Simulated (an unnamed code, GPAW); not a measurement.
# Si/Mo(110): simulated STM images, part 2 of 3

What would a tunnelling microscope show on Si/Mo(110)?

GPAW 26.7.0 and the unnamed code; unnamed-code plane waves; slab in vacuum with a dipole correction, relaxation; PAW set soft_1 (the session's first sound run).

So far, lower work function (eV): step 2 (relaxing the atoms) 4.63.

**3. The slab's potential**

The work function is the vacuum plateau of the electrostatic potential less the Fermi level; a dipole layer lets the two faces have plateaus of their own.

This step: GPAW, PAW setups; slab in vacuum (GPAW 26.7.0).

File run.py:

```python
import json
import numpy as np
from ase import Atoms
from ase.dft.stm import STM
from gpaw import GPAW, PW

slab = Atoms(
    ['Mo', 'Mo', 'Mo', 'Mo', 'Mo', 'Mo', 'Mo', 'Mo', 'Mo', 'Mo', 'Mo', 'Mo', 'Mo', 'Mo', 'Mo', 'Mo', 'Si'],
    positions=[
        [0.00000, 0.00000, 8.00000],
        [2.22739, 0.00000, 10.22739],
        [-0.00000, -0.00000, 12.47221],
        [2.18711, -0.00000, 14.69371],
        [2.22739, 1.57500, 8.00000],
        [4.45477, 1.57500, 10.22739],
        [2.22739, 1.57500, 12.48551],
        [4.45477, 1.51087, 14.62589],
        [2.22739, -1.57500, 8.00000],
        [4.45477, -1.57500, 10.22739],
        [2.22739, -1.57500, 12.48551],
        [4.45477, -1.51087, 14.62589],
        [4.45477, 0.00000, 8.00000],
        [6.68216, 0.00000, 10.22739],
        [4.45477, 0.00000, 12.45010],
        [6.72244, 0.00000, 14.69371],
        [0.00000, -0.00000, 16.43027]],
    cell=[[4.45477, -3.15, 0.0], [4.45477, 3.15, 0.0], [0.0, 0.0, 24.97599]],
    pbc=[True, True, False])

slab.calc = GPAW(mode=PW(400), xc='PBE', kpts={'size': (6, 6, 1), 'gamma': True},
                 occupations={'name': 'fermi-dirac', 'width': 0.1}, nbands='200%',
                 convergence={'density': 1e-05}, maxiter=200,
                 poissonsolver={'dipolelayer': 'xy'},
                 symmetry={'tolerance': 1e-3}, txt='slab.txt')
result = {}
energy = slab.get_potential_energy()
fermi = slab.calc.get_fermi_level()
v = slab.calc.get_electrostatic_potential().mean((0, 1)) - fermi
n = slab.calc.get_pseudo_density().mean((0, 1))
L = slab.cell[2, 2]
z = np.arange(len(v)) * L / len(v)
low, high = slab.positions[:, 2].min(), slab.positions[:, 2].max()
below, above = np.interp([low - 5.8, high + 5.8], z, v)
slopes = [np.interp(x, z, np.gradient(v, z)) for x in (low - 5.8, high + 5.8)]
eps = np.array([[slab.calc.get_eigenvalues(k, s) for k in range(len(slab.calc.get_ibz_k_points()))]
                for s in range(slab.calc.get_number_of_spins())]) - fermi
top, bottom = eps[eps < 0].max(), eps[eps > 0].min()
dipole = slab.get_dipole_moment()[2]
print(f'energy {energy:.4f} eV, Fermi level {fermi:.4f} eV, dipole {dipole:.5f} e A')
print(f'potential 5.8 A off the faces, from the Fermi level: lower {below:.4f} eV, upper {above:.4f} eV')
print(f'slope of the potential there: lower {slopes[0]:.5f}, upper {slopes[1]:.5f} eV/A')
print(f'nearest levels on the mesh: {top:.4f} and {bottom:.4f} eV')
print('magnetic moment', round(slab.get_magnetic_moment(), 3))
result.update(energy=energy, fermi=fermi, dipole=dipole, below=below, above=above, slopes=slopes, edges=[top, bottom],
              z=z.tolist(), v=v.tolist(), n=n.tolist(), positions=slab.positions.tolist(),
              forces=slab.get_forces(apply_constraint=False).tolist(), moments=slab.get_magnetic_moments().tolist())

# Images need the states of the whole zone, up to time reversal
slab.calc = slab.calc.fixed_density(symmetry={'point_group': False}, txt='states.txt', nbands='260%',
                                    convergence={'bands': 'CBM+0.8'})
stm = STM(slab)
result['stm'] = []
for bias in [-0.5, 0.5]:
    height = high + 3.0
    current = stm.get_averaged_current(bias, height)
    x, y, h = stm.scan(bias, current)
    i, f = divmod(height / L * stm.ldos.shape[2], 1)
    I = abs((1 - f) * stm.ldos[:, :, int(i)] + f * stm.ldos[:, :, int(i) + 1])
    print(f'bias {bias} V: mean current at 3.0 A {current:.4e}, corrugation {np.ptp(h):.4f} A')
    result['stm'].append(dict(bias=bias, current=current, h=(h - high).tolist(), I=I.tolist()))
json.dump(result, open('result.json', 'w'))
```

Run with:

```sh
$ OMP_NUM_THREADS=1 OPENBLAS_NUM_THREADS=1 python run.py
```

What it wrote:

```text
energy -176.1485 eV, Fermi level 2.0742 eV, dipole -0.04755 e A
potential 5.8 A off the faces, from the Fermi level: lower 4.6223 eV, upper 4.9306 eV
slope of the potential there: lower -0.00022, upper 0.00021 eV/A
nearest levels on the mesh: -0.0069 and 0.0211 eV
magnetic moment 0.0
bias -0.5 V: mean current at 3.0 A 2.6059e-05, corrugation 1.1793 A
bias 0.5 V: mean current at 3.0 A 2.3671e-05, corrugation 1.3990 A
```

Numbers from this step:

```yaml
dipole_along_the_normal: -0.04755 e·Å
levels_nearest_the_fermi_level_on_the_mesh: -0.006851, 0.02113 eV from the Fermi level
upper_work_function: 4.931 eV
lower_work_function: 4.622 eV
corrugation_minus_0p5: 1.179 Å
corrugation_0p5: 1.399 Å
```

The electrostatic potential energy of an electron (without an applied field's), less the Fermi level, planar mean oscillates, so the rows of the table below give means over windows of 1 Å about each position, cut where the curve ends. Its maxima inside the range that stand out by 2 % of the span (Å: eV): 9.2: -2.14, 11.3: -2.07, 13.5: -2.49, 15.9: -0.825. Its minima: 8.0: -28.1, 10.2: -28.5, 12.5: -28.5, 14.7: -28.0, 16.3: -1.51.

Electrostatic potential energy of an electron (without an applied field's), less the Fermi level, planar mean against z; means over each step:

z (Å), electrostatic potential energy of an electron (without an applied field's), less the Fermi level, planar mean (eV) and a bar from the least value:
```
        0        4.7 ##############################
        1        4.6 ##############################
        2        4.6 ##############################
        3        4.6 ##############################
        4        4.6 ##############################
        5        4.6 ##############################
        6        3.9 #############################
        7       -2.6 ######################
        8      -22.3 
        9       -5.1 ###################
       10      -20.9 ##
       11       -8.3 ###############
       12      -15.5 ########
       13      -14.2 #########
       14      -10.7 #############
       15      -18.4 ####
       16       -1.5 #######################
       17        1.8 ###########################
       18        4.6 ##############################
       19        4.9 ##############################
       20        4.9 ##############################
       21        4.9 ##############################
       22        4.9 ##############################
       23        4.9 ##############################
       24        4.9 ##############################
```

Pseudo valence density, planar mean against z:

| z (Å) | pseudo valence density, planar mean (e/Å³) |
| --- | --- |
| 4.0 | 1.5e-4 |
| 4.5 | 5.1e-4 |
| 5.0 | 0.00165 |
| 5.5 | 0.00553 |
| 6.0 | 0.0174 |
| 6.5 | 0.0543 |
| 7.0 | 0.188 |
| 7.5 | 0.747 |
| 8.0 | 1.90 |
| 8.5 | 0.778 |
| 9.0 | 0.337 |
| 9.5 | 0.469 |
| 10.0 | 1.54 |
| 10.5 | 1.41 |
| 11.0 | 0.427 |
| 11.5 | 0.336 |
| 12.0 | 0.856 |
| 12.5 | 1.96 |
| 13.0 | 0.751 |
| 13.5 | 0.345 |
| 14.0 | 0.546 |
| 14.5 | 1.71 |
| 15.0 | 1.21 |
| 15.5 | 0.337 |
| 16.0 | 0.154 |
| 16.5 | 0.0872 |
| 17.0 | 0.0663 |
| 17.5 | 0.0294 |
| 18.0 | 0.00921 |
| 18.5 | 0.00245 |
| 19.0 | 6.5e-4 |
| 19.5 | 1.7e-4 |

Tip height over the top atom over a1 and a2. Sample bias -0.5 V, constant current at the mean current 3.0 Å over the top atom.

Values in Å, 12 rows by 16 columns, each cell a mean:
```
3.45 3.44 3.38 3.30 3.17 3.02 2.83 2.64 2.54 2.61 2.79 2.97 3.14 3.28 3.36 3.43
3.37 3.37 3.34 3.27 3.16 3.02 2.84 2.65 2.52 2.51 2.65 2.82 3.00 3.15 3.26 3.33
3.23 3.25 3.24 3.18 3.09 2.96 2.80 2.62 2.48 2.43 2.50 2.64 2.81 2.97 3.09 3.18
3.03 3.07 3.06 3.02 2.95 2.84 2.70 2.54 2.42 2.35 2.38 2.46 2.59 2.74 2.86 2.96
2.77 2.81 2.82 2.80 2.74 2.66 2.55 2.44 2.35 2.30 2.31 2.36 2.43 2.52 2.61 2.70
2.57 2.59 2.59 2.57 2.53 2.47 2.40 2.34 2.31 2.32 2.36 2.41 2.46 2.50 2.52 2.55
2.62 2.57 2.51 2.45 2.40 2.35 2.31 2.30 2.34 2.41 2.50 2.58 2.64 2.68 2.69 2.67
2.86 2.78 2.67 2.55 2.44 2.36 2.31 2.34 2.42 2.54 2.67 2.78 2.87 2.92 2.93 2.92
3.11 3.03 2.93 2.78 2.63 2.49 2.40 2.40 2.49 2.65 2.82 2.95 3.06 3.13 3.16 3.15
3.29 3.23 3.13 2.99 2.83 2.66 2.51 2.46 2.55 2.72 2.90 3.05 3.17 3.26 3.30 3.31
3.40 3.36 3.28 3.16 3.00 2.83 2.64 2.52 2.56 2.73 2.92 3.09 3.23 3.33 3.39 3.42
3.46 3.43 3.36 3.26 3.12 2.95 2.75 2.59 2.56 2.69 2.89 3.06 3.22 3.33 3.41 3.46
```
Columns: a1 from 0 to 0.963; rows upwards: a2 from 0 to 0.963.

Local density of states summed over the bias window over a1 and a2. Sample bias -0.5 V, constant height 3.0 Å over the top atom.

Ten even steps from '_' (0.66 × 1e-5 arbitrary) to '@' (9.56 × 1e-5 arbitrary):
```
@@@@@@%%##**==--::::..____________....::--==++**##%%@@
@@@@%%%%##**++----::....____________..::::--==++**##%%
%%%%%%##**++==----::....____________....::----==++**##
######****++==--::::....______________....::--====++**
++****++++====--::::....________________....::----==++
====++======----::....__________________......::----==
--------------::::....____________________......::::--
::::----::::::::......________________________....::::
..::::::::::........____________________________......
..................__________________________________..
____........__________________________________________
______________________________________________________
______________________________________________________
______________________________________________________
______________________________________________________
____________________________________________........__
....__________________________________................
........____________________________........::::::::::
::::::....________________________......::::::::----::
----::::......____________________....::::------------
====----::......__________________....::----======++==
++++==----::....________________....::::--====++++****
##**++====--::....______________....::::--==++****####
%%##**++==----::....____________....::----==++**##%%%%
@@%%##**++==--::::..____________....::----++**##%%%%@@
@@@@%%##**++==--::....____________..::::--==**##%%@@@@
@@@@@@%%##++==--::....____________....::--==++##%%@@@@
```
Columns: a1 from 0 to 0.963; rows upwards: a2 from 0 to 0.963.

Tip height over the top atom over a1 and a2. Sample bias 0.5 V, constant current at the mean current 3.0 Å over the top atom.

Values in Å, 12 rows by 16 columns, each cell a mean:
```
3.49 3.47 3.42 3.32 3.18 3.01 2.78 2.57 2.46 2.55 2.76 2.97 3.15 3.30 3.40 3.46
3.41 3.40 3.37 3.29 3.16 3.00 2.79 2.57 2.43 2.44 2.61 2.81 3.01 3.17 3.29 3.36
3.25 3.27 3.25 3.18 3.07 2.93 2.73 2.52 2.36 2.34 2.45 2.61 2.80 2.98 3.10 3.20
3.03 3.06 3.05 3.00 2.91 2.77 2.59 2.41 2.28 2.24 2.30 2.41 2.55 2.72 2.85 2.96
2.73 2.77 2.77 2.73 2.65 2.54 2.39 2.25 2.17 2.16 2.20 2.27 2.36 2.46 2.56 2.66
2.50 2.51 2.50 2.47 2.40 2.32 2.22 2.15 2.12 2.14 2.21 2.28 2.34 2.40 2.44 2.47
2.56 2.50 2.44 2.36 2.29 2.23 2.16 2.13 2.15 2.22 2.34 2.45 2.54 2.59 2.61 2.60
2.83 2.75 2.64 2.50 2.38 2.28 2.21 2.19 2.25 2.38 2.56 2.70 2.81 2.88 2.90 2.89
3.12 3.04 2.93 2.77 2.59 2.44 2.32 2.28 2.36 2.54 2.75 2.91 3.04 3.12 3.16 3.16
3.31 3.25 3.15 3.00 2.82 2.63 2.45 2.37 2.44 2.63 2.86 3.03 3.17 3.28 3.32 3.34
3.44 3.39 3.31 3.18 3.01 2.81 2.59 2.45 2.48 2.66 2.89 3.08 3.24 3.35 3.42 3.45
3.50 3.47 3.40 3.28 3.13 2.94 2.71 2.52 2.48 2.63 2.86 3.06 3.23 3.36 3.45 3.49
```
Columns: a1 from 0 to 0.963; rows upwards: a2 from 0 to 0.963.

Local density of states summed over the bias window over a1 and a2. Sample bias 0.5 V, constant height 3.0 Å over the top atom.

Ten even steps from '0' (0.51 × 1e-5 arbitrary) to '9' (9.32 × 1e-5 arbitrary):
```
999876432110000001123456789
998876432210000000112345678
888765432211000000112234567
677665432110000000011234456
566554332110000000001123345
444443322110000000001112234
333333221110000000000111223
222222211100000000000001112
112211111000000000000000111
111111110000000000000000001
000100000000000000000000000
000000000000000000000000000
000000000000000000000000000
000000000000000000000000000
000000000000000000000000000
000000000000000000000000100
110000000000000000001111111
111100000000000000011111221
221110000000000000111222222
332211100000000001112233333
443221110000000001122334444
554332110000000001123345566
665443211000000001123456677
876543221100000011223456788
987654321100000001223467889
998765432110000001123467899
999865432110000001123456899
```
Columns: a1 from 0 to 0.963; rows upwards: a2 from 0 to 0.963.

Force by atom:

| atom | x (eV/Å) | y (eV/Å) | z (eV/Å) | size |
| --- | --- | --- | --- | --- |
| Mo1 | 0.000 | 0.000 | 0.474 | 0.474 |
| Mo2 | -0.064 | 0.000 | -0.530 | 0.534 |
| Mo3 | 0.000 | 0.000 | 0.006 | 0.006 |
| Mo4 | 0.005 | 0.000 | 0.003 | 0.006 |
| Mo5 | 0.000 | 0.000 | 0.555 | 0.555 |
| Mo6 | 0.000 | -0.012 | -0.499 | 0.499 |
| Mo7 | 0.000 | 0.000 | 0.002 | 0.002 |
| Mo8 | 0.000 | -0.029 | -0.036 | 0.046 |
| Mo9 | 0.000 | 0.000 | 0.555 | 0.555 |
| Mo10 | 0.000 | 0.012 | -0.499 | 0.499 |
| Mo11 | 0.000 | 0.000 | 0.002 | 0.002 |
| Mo12 | 0.000 | 0.029 | -0.036 | 0.046 |
| Mo13 | 0.000 | 0.000 | 0.510 | 0.510 |
| Mo14 | 0.064 | 0.000 | -0.530 | 0.534 |
| Mo15 | 0.000 | 0.000 | -0.019 | 0.019 |
| Mo16 | -0.005 | 0.000 | 0.003 | 0.006 |
| Si17 | 0.000 | 0.000 | 0.035 | 0.035 |

The potential is flat to 2.2e-4 eV/Å where it is read, so the vacuum is wide enough. The geometry is the other program's minimum; here the largest force on a free atom is 0.046 eV/Å.

[end of part 2 of 3]

[Logs are printed without paths, hosts, clocks, repeated set-up lines and the standing remarks that a program may print on its own settings, such as how far it seeks lower states.]

[Hosts, paths, dates, database ids (printed as entryN), source tags and the programs' standing remarks are cut or masked in the printed files.]
